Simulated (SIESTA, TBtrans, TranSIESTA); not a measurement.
**B chain with one bond drawn out by 0.3 Å: electron transport, first of a series**

Aim: the trend of the conductance over a series that starts from B chain with one bond drawn out by 0.3 Å. The current runs along the third cell vector; the first and last atoms are layers of the leads.

Main program and level: SIESTA 5.4.2, TranSIESTA 5.4.2 and TBtrans 5.4.2; PBE, numerical atomic orbitals (DZP), PseudoDojo norm-conserving files converted to PSML; Green functions with half-infinite leads, in the first sound run; inputs show where later runs differ.

Report form: the programs' logs are mostly left out.

### 1. Starting point

The cell holds 14 atoms: 14 B. Cell: a = 9.000 Å, b = 9.000 Å, c = 22.000 Å, α = 90.0°, β = 90.0°, γ = 90.0°. Regions: left electrode layer, 5 atoms (5 B); scattering region, 4 atoms (4 B); right electrode layer, 5 atoms (5 B). Vacuum lies along a and b. The structure's axis is c.

Coordinates:

```xyz
14
Lattice="9.0000 0.0000 0.0000 0.0000 9.0000 0.0000 0.0000 0.0000 22.0000" Properties=species:S:1:pos:R:3
B     4.5000    4.5000    0.7750
B     4.5000    4.5000    2.3250
B     4.5000    4.5000    3.8750
B     4.5000    4.5000    5.4250
B     4.5000    4.5000    6.9750
B     4.5000    4.5000    8.5250
B     4.5000    4.5000   10.0750
B     4.5000    4.5000   11.9250
B     4.5000    4.5000   13.4750
B     4.5000    4.5000   15.0250
B     4.5000    4.5000   16.5750
B     4.5000    4.5000   18.1250
B     4.5000    4.5000   19.6750
B     4.5000    4.5000   21.2250
```

### 2. One principal layer of the lead

The half-infinite leads enter through self-energies, which come from the Hamiltonian of one bulk principal layer. This run also gives the lead's Fermi level, to which the junction is matched.

ELEC.fdf reads:

```
SystemLabel ELEC
NumberOfAtoms 5
NumberOfSpecies 1
%block ChemicalSpeciesLabel
  1 5 B
%endblock ChemicalSpeciesLabel
LatticeConstant 1.0 Ang
%block LatticeVectors
  9.000000 0.000000 0.000000
  0.000000 9.000000 0.000000
  0.000000 0.000000 7.750000
%endblock LatticeVectors
AtomicCoordinatesFormat Ang
%block AtomicCoordinatesAndAtomicSpecies
  4.500000 4.500000 0.775000 1
  4.500000 4.500000 2.325000 1
  4.500000 4.500000 3.875000 1
  4.500000 4.500000 5.425000 1
  4.500000 4.500000 6.975000 1
%endblock AtomicCoordinatesAndAtomicSpecies
XC.Functional GGA
XC.Authors PBE
PAO.BasisSize DZP
PAO.EnergyShift 0.01 Ry
PAO.SplitNorm 0.15
Mesh.Cutoff 250 Ry
ElectronicTemperature 300 K
Spin non-polarized
MaxSCFIterations 200
SCF.MustConverge true
SCF.DM.Tolerance 0.0001
SCF.H.Tolerance 0.001 eV
SCF.Mixer.Method Pulay
SCF.Mixer.Weight 0.1
SCF.Mixer.History 10
WriteMullikenPop 1
%block kgrid.MonkhorstPack
  1 0 0 0.0
  0 1 0 0.0
  0 0 40 0.0
%endblock kgrid.MonkhorstPack
Diag.ParallelOverK true
TS.HS.Save true
```

Started as:

```bash
OMP_NUM_THREADS=1 mpirun -n 4 siesta ELEC.fdf > s0.lead.out
```

Run time: 6.4 s. Hardware: 4 MPI ranks of Intel Xeon Platinum 8259CL at 2.50GHz (Skylake/Cascade Lake), shared host; peak memory 0.72 GiB.

This step gave:

```yaml
free_energy: -389.9054 eV
fermi_energy: -5.479 eV
orbitals: 65
largest_coupling_past_the_next_principal_layer: 0 eV
```

SIESTA lists orbital radii in bohr. The longest on the lead's atoms, 6.39 bohr, is 3.38 Å, so two such orbitals overlap up to 6.77 Å; the nearest atoms of layers two apart are 9.30 Å apart. The projectors of the pseudopotentials let the Hamiltonian reach a little farther than the overlap.

The open system couples each principal layer to its neighbours alone. The stored Hamiltonian has no element past the next layer.

### 3. Self-consistent junction, 0 V, case stretch 0.3 Å

This step: PBE, numerical atomic orbitals (DZP), PseudoDojo norm-conserving files converted to PSML; open system by non-equilibrium Green functions (TranSIESTA 5.4.2).

Now the junction itself. A periodic cycle gives a start, then the density is found from Green functions with open boundaries, summed on a complex contour that starts below the deepest valence shell.

DEV.fdf reads:

```
SystemLabel DEV
NumberOfAtoms 14
NumberOfSpecies 1
%block ChemicalSpeciesLabel
  1 5 B
%endblock ChemicalSpeciesLabel
LatticeConstant 1.0 Ang
%block LatticeVectors
  9.000000 0.000000 0.000000
  0.000000 9.000000 0.000000
  0.000000 0.000000 22.000000
%endblock LatticeVectors
AtomicCoordinatesFormat Ang
%block AtomicCoordinatesAndAtomicSpecies
  4.500000 4.500000 0.775000 1
  4.500000 4.500000 2.325000 1
  4.500000 4.500000 3.875000 1
  4.500000 4.500000 5.425000 1
  4.500000 4.500000 6.975000 1
  4.500000 4.500000 8.525000 1
  4.500000 4.500000 10.075000 1
  4.500000 4.500000 11.925000 1
  4.500000 4.500000 13.475000 1
  4.500000 4.500000 15.025000 1
  4.500000 4.500000 16.575000 1
  4.500000 4.500000 18.125000 1
  4.500000 4.500000 19.675000 1
  4.500000 4.500000 21.225000 1
%endblock AtomicCoordinatesAndAtomicSpecies
XC.Functional GGA
XC.Authors PBE
PAO.BasisSize DZP
PAO.EnergyShift 0.01 Ry
PAO.SplitNorm 0.15
Mesh.Cutoff 250 Ry
ElectronicTemperature 300 K
Spin non-polarized
MaxSCFIterations 200
SCF.MustConverge true
SCF.DM.Tolerance 0.002
SCF.H.Tolerance 0.03 eV
TS.SCF.DM.Tolerance 0.0001
TS.SCF.H.Tolerance 2.205e-04 Ry
SCF.Mixer.Method Pulay
SCF.Mixer.Weight 0.1
SCF.Mixer.History 10
WriteMullikenPop 1
%block kgrid.MonkhorstPack
  1 0 0 0.0
  0 1 0 0.0
  0 0 7 0.0
%endblock kgrid.MonkhorstPack
%block TS.Elecs
  Left
  Right
%endblock TS.Elecs
%block TS.Elec.Left
  HS ELEC.TSHS
  chemical-potential Left
  semi-inf-direction -A3
  electrode-position 1
  bulk true
  Eta 0.0001 eV
  Out-of-core true
  tbt.Out-of-core false
%endblock TS.Elec.Left
%block TS.Elec.Right
  HS ELEC.TSHS
  chemical-potential Right
  semi-inf-direction +A3
  electrode-position end -1
  bulk true
  Eta 0.0001 eV
  Out-of-core true
  tbt.Out-of-core false
%endblock TS.Elec.Right
%block TS.ChemPots
  Left
  Right
%endblock TS.ChemPots
%block TS.ChemPot.Left
  mu V/2
  contour.eq
    begin
      C-Left
      T-Left
    end
%endblock TS.ChemPot.Left
%block TS.Contour.C-Left
  part circle
  from -30.0 eV + V/2 to -10 kT + V/2
  points 25
  method g-legendre
%endblock TS.Contour.C-Left
%block TS.Contour.T-Left
  part tail
  from prev to inf
  points 10
  method g-fermi
%endblock TS.Contour.T-Left
%block TS.ChemPot.Right
  mu -V/2
  contour.eq
    begin
      C-Right
      T-Right
    end
%endblock TS.ChemPot.Right
%block TS.Contour.C-Right
  part circle
  from -30.0 eV - V/2 to -10 kT - V/2
  points 25
  method g-legendre
%endblock TS.Contour.C-Right
%block TS.Contour.T-Right
  part tail
  from prev to inf
  points 10
  method g-fermi
%endblock TS.Contour.T-Right
TS.Elecs.Neglect.Principal true
TS.Contours.Eq.Pole 2.5 eV
%block TS.Contours.nEq
  neq
%endblock TS.Contours.nEq
%block TS.Contour.nEq.neq
  part line
  from -|V|/2 - 5 kT to |V|/2 + 5 kT
  delta 0.02 eV
  method mid-rule
%endblock TS.Contour.nEq.neq
SaveElectrostaticPotential true
DM.UseSaveDM true
SolutionMethod transiesta
TS.Voltage 0 eV
TS.SCF.dQ.Converge false
TS.Contours.nEq.Eta 0.005 eV
```

Started as:

```bash
OMP_NUM_THREADS=1 mpirun -n 4 siesta DEV.fdf > s0.scf0.out
```

The job ended after 34 s (4 MPI ranks; peak memory 0.91 GiB).

This step gave:

* orbitals: 182
* excess charge of the open region: -0.00252 e

The open region is not held to a fixed charge; it ends 0.0025 electron under neutrality, which is small. The largest force on an atom between the electrode layers and over 3 Å from them is 4.9 eV/Å, so this geometry lies far from its minimum at this level.

### 4. T(E) at 0 V, case stretch 0.3 Å

This step: PBE, numerical atomic orbitals (DZP), PseudoDojo norm-conserving files converted to PSML; open system by non-equilibrium Green functions (TBtrans 5.4.2).

T(E) comes from the Green function of the saved Hamiltonian with both leads attached, energy by energy.

TBT.fdf reads:

```
TS.Voltage 0 eV
%block TBT.k
  1 0 0 0.0
  0 1 0 0.0
  0 0 1 0.0
%endblock TBT.k
%block TBT.Contour.line
  from -2.0125 eV to 2.0125 eV
  delta 0.025 eV
  method mid-rule
%endblock TBT.Contour.line
TBT.T.Bulk true
TBT.DOS.Gf true
TBT.T.Eig 3
TBT.Elecs.Eta 0.0001 eV
TBT.DOS.A true
TBT.Current.Orb true
%include DEV.fdf
```

Started as:

```bash
OMP_NUM_THREADS=1 mpirun -n 4 tbtrans TBT.fdf > s0.tbt0.out
```

Elapsed: 3.1 s, on 4 MPI ranks; peak memory 0.18 GiB.

This step gave:

| Item | Value |
| --- | --- |
| transmission at the Fermi level | 1.798 |
| open channels of the lead | 1.999 |
| conductance | 1.798 G₀ |
| thermopower | 0.1104 μV/K |

One spin; set to 0 where a lead has no channel. The transmission by energy, zero at the Fermi level:

| energy (eV) | transmission |
| --- | --- |
| -2.000 | 0 |
| -1.900 | 0 |
| -1.800 | 0 |
| -1.700 | 0 |
| -1.600 | 0 |
| -1.500 | 0 |
| -1.400 | 0 |
| -1.300 | 0 |
| -1.200 | 0 |
| -1.100 | 0 |
| -1.000 | 0 |
| -0.900 | 1.18 |
| -0.800 | 1.64 |
| -0.700 | 1.74 |
| -0.600 | 1.77 |
| -0.500 | 1.79 |
| -0.400 | 1.80 |
| -0.300 | 1.80 |
| -0.225 | 1.80 |
| -0.200 | 1.80 |
| -0.100 | 1.80 |
| 0.000 | 1.80 |
| 0.100 | 1.79 |
| 0.200 | 1.79 |
| 0.300 | 1.79 |
| 0.400 | 1.78 |
| 0.500 | 1.78 |
| 0.600 | 1.77 |
| 0.700 | 1.77 |
| 0.800 | 1.77 |
| 0.900 | 1.76 |
| 1.000 | 1.76 |
| 1.100 | 1.75 |
| 1.200 | 1.75 |
| 1.300 | 1.75 |
| 1.400 | 1.74 |
| 1.500 | 1.74 |
| 1.600 | 1.74 |
| 1.700 | 1.74 |
| 1.800 | 1.73 |
| 1.900 | 1.73 |
| 2.000 | 1.73 |

Mulliken DOS an atom, one spin over height of the atomic layer and energy from the Fermi level.

log10 of the mean of each cell in states/eV. Values, 12 rows by 4 columns:
```
-1.0 -0.7 -0.7 -1.0
-0.9 -0.7 -0.7 -0.9
-0.9 -0.6 -0.6 -0.9
-0.8 -0.6 -0.6 -0.8
-0.7 -0.6 -0.6 -0.7
-0.6 -0.5 -0.5 -0.6
-0.5 -0.5 -0.5 -0.5
-0.4 -0.3 -0.3 -0.4
-0.3 -0.3 -0.3 -0.3
-3.8 -4.1 -4.1 -3.8
-3.8 -4.2 -4.2 -3.8
-3.9 -4.3 -4.3 -3.9
```
Columns: height of the atomic layer (Å) from 8.53 to 13.5 (not evenly spaced); rows upwards: energy from the Fermi level (eV) from -2 to 2.

One spin. The open channels of the lead by energy, zero at the Fermi level:

energy (eV), open channels of the lead and a bar:
```
   -1.000       0.00 
   -0.900       2.00 ##############################
   -0.800       2.00 ##############################
   -0.700       2.00 ##############################
   -0.600       2.00 ##############################
   -0.500       2.00 ##############################
   -0.400       2.00 ##############################
   -0.300       2.00 ##############################
   -0.200       2.00 ##############################
   -0.100       2.00 ##############################
    0.000       2.00 ##############################
    0.100       2.00 ##############################
    0.200       2.00 ##############################
    0.300       2.00 ##############################
    0.400       2.00 ##############################
    0.500       2.00 ##############################
    0.600       2.00 ##############################
    0.700       2.00 ##############################
    0.800       2.00 ##############################
    0.900       2.00 ##############################
    1.000       2.00 ##############################
    1.100       2.00 ##############################
    1.200       2.00 ##############################
    1.300       2.00 ##############################
    1.400       2.00 ##############################
    1.500       2.00 ##############################
    1.600       2.00 ##############################
    1.700       2.00 ##############################
    1.800       2.00 ##############################
    1.900       2.00 ##############################
    2.000       2.00 ##############################
```

The density of states, device has structure finer than the step of the table below, so its rows give means over 0.2 eV, whole bins alone (the curve runs from -2 to 2 eV). Peaks (eV: height): -0.90: 3.85.

One spin; device region. Table of density of states, device by energy, zero at the Fermi level; means over each step:

| energy (eV) | density of states, device (states/eV) |
| --- | --- |
| -1.8 | 3.9e-4 |
| -1.6 | 3.9e-4 |
| -1.4 | 4.1e-4 |
| -1.2 | 4.6e-4 |
| -1.0 | 0.695 |
| -0.8 | 2.83 |
| -0.6 | 1.92 |
| -0.4 | 1.56 |
| -0.2 | 1.34 |
| 0.0 | 1.19 |
| 0.2 | 1.07 |
| 0.4 | 0.978 |
| 0.6 | 0.900 |
| 0.8 | 0.834 |
| 1.0 | 0.778 |
| 1.2 | 0.729 |
| 1.4 | 0.687 |
| 1.6 | 0.650 |
| 1.8 | 0.618 |

The eigenchannel transmission by energy, zero at the Fermi level:

| energy (eV) | channel 1 | channel 2 | channel 3 |
| --- | --- | --- | --- |
| -2.000 | 8.4e-10 | 4.4e-10 | 3.0e-12 |
| -1.900 | 7.7e-10 | 2.3e-10 | 3.1e-12 |
| -1.800 | 7.4e-10 | 1.3e-10 | 3.1e-12 |
| -1.700 | 7.3e-10 | 8.0e-11 | 3.1e-12 |
| -1.600 | 7.2e-10 | 5.1e-11 | 5.8e-12 |
| -1.500 | 7.2e-10 | 3.4e-11 | 1.4e-11 |
| -1.400 | 7.1e-10 | 3.9e-11 | 3.9e-11 |
| -1.300 | 7.0e-10 | 1.2e-10 | 1.2e-10 |
| -1.200 | 7.0e-10 | 4.2e-10 | 4.2e-10 |
| -1.100 | 2.2e-9 | 2.2e-9 | 6.9e-10 |
| -1.000 | 3.3e-8 | 3.3e-8 | 6.9e-10 |
| -0.900 | 0.591 | 0.591 | 6.8e-10 |
| -0.800 | 0.821 | 0.821 | 6.8e-10 |
| -0.700 | 0.868 | 0.868 | 6.7e-10 |
| -0.600 | 0.886 | 0.886 | 6.7e-10 |
| -0.500 | 0.895 | 0.895 | 6.6e-10 |
| -0.400 | 0.899 | 0.899 | 6.6e-10 |
| -0.300 | 0.900 | 0.900 | 6.5e-10 |
| -0.200 | 0.901 | 0.901 | 6.5e-10 |
| -0.100 | 0.900 | 0.900 | 6.4e-10 |
| 0.000 | 0.899 | 0.899 | 6.4e-10 |
| 0.100 | 0.897 | 0.897 | 6.4e-10 |
| 0.200 | 0.896 | 0.896 | 6.3e-10 |
| 0.300 | 0.894 | 0.894 | 6.3e-10 |
| 0.400 | 0.892 | 0.892 | 6.2e-10 |
| 0.500 | 0.889 | 0.889 | 6.2e-10 |
| 0.600 | 0.887 | 0.887 | 6.1e-10 |
| 0.700 | 0.885 | 0.885 | 6.1e-10 |
| 0.800 | 0.883 | 0.883 | 6.0e-10 |
| 0.900 | 0.881 | 0.881 | 6.0e-10 |
| 1.000 | 0.879 | 0.879 | 5.9e-10 |
| 1.100 | 0.877 | 0.877 | 5.9e-10 |
| 1.200 | 0.875 | 0.875 | 5.9e-10 |
| 1.300 | 0.874 | 0.874 | 5.8e-10 |
| 1.400 | 0.872 | 0.872 | 5.8e-10 |
| 1.500 | 0.871 | 0.871 | 5.7e-10 |
| 1.600 | 0.869 | 0.869 | 5.7e-10 |
| 1.700 | 0.868 | 0.868 | 5.6e-10 |
| 1.800 | 0.866 | 0.866 | 5.6e-10 |
| 1.900 | 0.865 | 0.865 | 5.5e-10 |
| 2.000 | 0.864 | 0.864 | 5.5e-10 |

The conductance is 1.80 G0. The largest eigenchannels at the Fermi level pass 0.90 and 0.90. By hand: With G0 = 2e²/h = 77.48 µS, G = 1.80 × 77.48 µS = 139 µS, a resistance of 7.18 kΩ. The shot noise follows from the channels: F = ΣT(1 − T)/ΣT = 0.182 / 1.80 = 0.10.

### 5. The open system under bias, case stretch 0.3 Å

This step: PBE, numerical atomic orbitals (DZP), PseudoDojo norm-conserving files converted to PSML; open system by non-equilibrium Green functions (TranSIESTA 5.4.2).

The lower lead's level is set to +0.25 eV and the upper one's to -0.25 eV. The run starts from the density of the voltage before, since a large jump in bias often fails to converge.

Changes to DEV.fdf since step 3:

```diff
@@ -37,3 +37,3 @@
 Spin non-polarized
-MaxSCFIterations 200
+MaxSCFIterations 120
 SCF.MustConverge true
@@ -42,6 +42,6 @@
 TS.SCF.DM.Tolerance 0.0001
-TS.SCF.H.Tolerance 2.205e-04 Ry
+TS.SCF.H.Tolerance 3.675e-04 Ry
 SCF.Mixer.Method Pulay
 SCF.Mixer.Weight 0.1
-SCF.Mixer.History 10
+SCF.Mixer.History 4
 WriteMullikenPop 1
@@ -134,3 +134,3 @@
 SolutionMethod transiesta
-TS.Voltage 0 eV
+TS.Voltage 0.5 eV
 TS.SCF.dQ.Converge false
```

Started as:

```bash
OMP_NUM_THREADS=1 mpirun -n 4 siesta DEV.fdf > s0.scf0.5.out
```

Elapsed: 26 s, on 4 MPI ranks; peak memory 0.91 GiB.

Numbers from this step:

```yaml
excess_charge_of_the_open_region: -0.0051 e
```

Electrostatic, mean over the points within 1.5 Å of the atoms' projections. Potential energy less that at 0 V, bias 0.5 V against z:

z (Å), potential energy less that at 0 V, bias 0.5 V (eV) and a bar from the least value:
```
        0      0.250 ##############################
        1      0.237 #############################
        2      0.223 ############################
        3      0.211 ############################
        4      0.200 ###########################
        5      0.195 ###########################
        6      0.205 ###########################
        7      0.252 ##############################
        8      0.169 #########################
        9      0.069 ###################
       10      0.084 ####################
       11      0.003 ###############
       12     -0.085 ##########
       13     -0.110 #########
       14     -0.208 ###
       15     -0.260 
       16     -0.212 ###
       17     -0.203 ###
       18     -0.207 ###
       19     -0.216 ###
       20     -0.227 ##
       21     -0.239 #
```

The open region is not held to a fixed charge; it ends 0.0051 electron under neutrality, which is small. Over a third of the bias falls in the electrode layers or within 2 Å of them; a longer scattering region was not tried.

### 6. Transmission and current under bias, case stretch 0.3 Å

This step: PBE, numerical atomic orbitals (DZP), PseudoDojo norm-conserving files converted to PSML; open system by non-equilibrium Green functions (TBtrans 5.4.2).

The transmission is formed anew from the Hamiltonian under bias, and the current is its integral weighted by the difference of the leads' Fermi functions.

Changes to TBT.fdf since step 4:

```diff
@@ -1,2 +1,2 @@
-TS.Voltage 0 eV
+TS.Voltage 0.5 eV
 %block TBT.k
```

Started as:

```bash
OMP_NUM_THREADS=1 mpirun -n 4 tbtrans TBT.fdf > s0.tbt0.5.out
```

Wall time 3.7 s (4 MPI ranks); peak memory 0.18 GiB.

Numbers from this step:

- transmission at the Fermi level: 1.801
- current: 6.98e-5 A, both spins

One spin; bias 0.5 V; set to 0 where a lead has no channel. Transmission against energy, zero at the mean Fermi level:

| energy (eV) | transmission |
| --- | --- |
| -2.000 | 0 |
| -1.800 | 0 |
| -1.600 | 0 |
| -1.400 | 0 |
| -1.200 | 0 |
| -1.000 | 0 |
| -0.800 | 0 |
| -0.600 | 1.88 |
| -0.550 | 1.89 |
| -0.400 | 1.86 |
| -0.200 | 1.82 |
| 0.000 | 1.80 |
| 0.200 | 1.78 |
| 0.400 | 1.77 |
| 0.600 | 1.76 |
| 0.800 | 1.75 |
| 1.000 | 1.74 |
| 1.200 | 1.74 |
| 1.400 | 1.73 |
| 1.600 | 1.73 |
| 1.800 | 1.72 |
| 2.000 | 1.72 |

The current is 69.8 μA for both spins, so I/V is 1.80 G0. TBtrans prints one spin, half of that. By hand: Landauer's sum over the window from -0.25 to 0.25 eV: T at five even points is 1.83, 1.81, 1.80, 1.79, 1.78, Simpson's rule gives a mean of 1.80, and I ≈ 77.48 µS × 1.80 × 0.5 V = 69.8 μA, with sharp Fermi edges.

### 7. The junction at zero bias, case stretch 0.7 Å

This step: PBE, numerical atomic orbitals (DZP), PseudoDojo norm-conserving files converted to PSML; open system by non-equilibrium Green functions (TranSIESTA 5.4.2).

Changed here: stretch 0.7 Å.

Changes to DEV.fdf since step 5:

```diff
@@ -10,3 +10,3 @@
   0.000000 9.000000 0.000000
-  0.000000 0.000000 22.000000
+  0.000000 0.000000 22.400000
 %endblock LatticeVectors
@@ -21,9 +21,9 @@
   4.500000 4.500000 10.075000 1
-  4.500000 4.500000 11.925000 1
-  4.500000 4.500000 13.475000 1
-  4.500000 4.500000 15.025000 1
-  4.500000 4.500000 16.575000 1
-  4.500000 4.500000 18.125000 1
-  4.500000 4.500000 19.675000 1
-  4.500000 4.500000 21.225000 1
+  4.500000 4.500000 12.325000 1
+  4.500000 4.500000 13.875000 1
+  4.500000 4.500000 15.425000 1
+  4.500000 4.500000 16.975000 1
+  4.500000 4.500000 18.525000 1
+  4.500000 4.500000 20.075000 1
+  4.500000 4.500000 21.625000 1
 %endblock AtomicCoordinatesAndAtomicSpecies
@@ -37,3 +37,3 @@
 Spin non-polarized
-MaxSCFIterations 120
+MaxSCFIterations 200
 SCF.MustConverge true
@@ -42,6 +42,6 @@
 TS.SCF.DM.Tolerance 0.0001
-TS.SCF.H.Tolerance 3.675e-04 Ry
+TS.SCF.H.Tolerance 2.205e-04 Ry
 SCF.Mixer.Method Pulay
 SCF.Mixer.Weight 0.1
-SCF.Mixer.History 4
+SCF.Mixer.History 10
 WriteMullikenPop 1
@@ -134,3 +134,3 @@
 SolutionMethod transiesta
-TS.Voltage 0.5 eV
+TS.Voltage 0 eV
 TS.SCF.dQ.Converge false
```

Started as:

```bash
OMP_NUM_THREADS=1 mpirun -n 4 siesta DEV.fdf > s1.scf0.out
```

The job ended after 39 s (4 MPI ranks; peak memory 0.91 GiB).

Numbers from this step:

```yaml
excess_charge_of_the_open_region: -0.00332 e
```

The open region is not held to a fixed charge; it ends 0.0033 electron under neutrality, which is small. The largest force on an atom between the electrode layers and over 3 Å from them is 5.1 eV/Å, so this geometry lies far from its minimum at this level.

### 8. Transmission at zero bias, case stretch 0.7 Å

This step: PBE, numerical atomic orbitals (DZP), PseudoDojo norm-conserving files converted to PSML; open system by non-equilibrium Green functions (TBtrans 5.4.2).

Changes to TBT.fdf since step 6:

```diff
@@ -1,2 +1,2 @@
-TS.Voltage 0.5 eV
+TS.Voltage 0 eV
 %block TBT.k
```

Started as:

```bash
OMP_NUM_THREADS=1 mpirun -n 4 tbtrans TBT.fdf > s1.tbt0.out
```

Run time: 3.8 s. Hardware: 4 MPI ranks; peak memory 0.19 GiB.

The conductance is 1.06 G0, 0.59 times that of the case stretch 0.3 Å. The largest eigenchannels at the Fermi level pass 0.53 and 0.53. By hand: Mott's formula S = −(π²k²T/3e) d ln T/dE has the factor 7.33 µV/K × eV at 300 K; T(−0.05 eV) = 1.061 and T(+0.05 eV) = 1.056 give a slope of -0.0540 per eV and S ≈ 0.396 µV/K, against 0.388 from the full integral.

[end of part 1 of 2]

[Logs are printed without paths, hosts, clocks, repeated set-up lines and the standing remarks that a program may print on its own settings, such as how far it seeks lower states.]

[Hosts, paths, dates, database ids (printed as entryN), source tags and the programs' standing remarks are cut or masked in the printed files.]
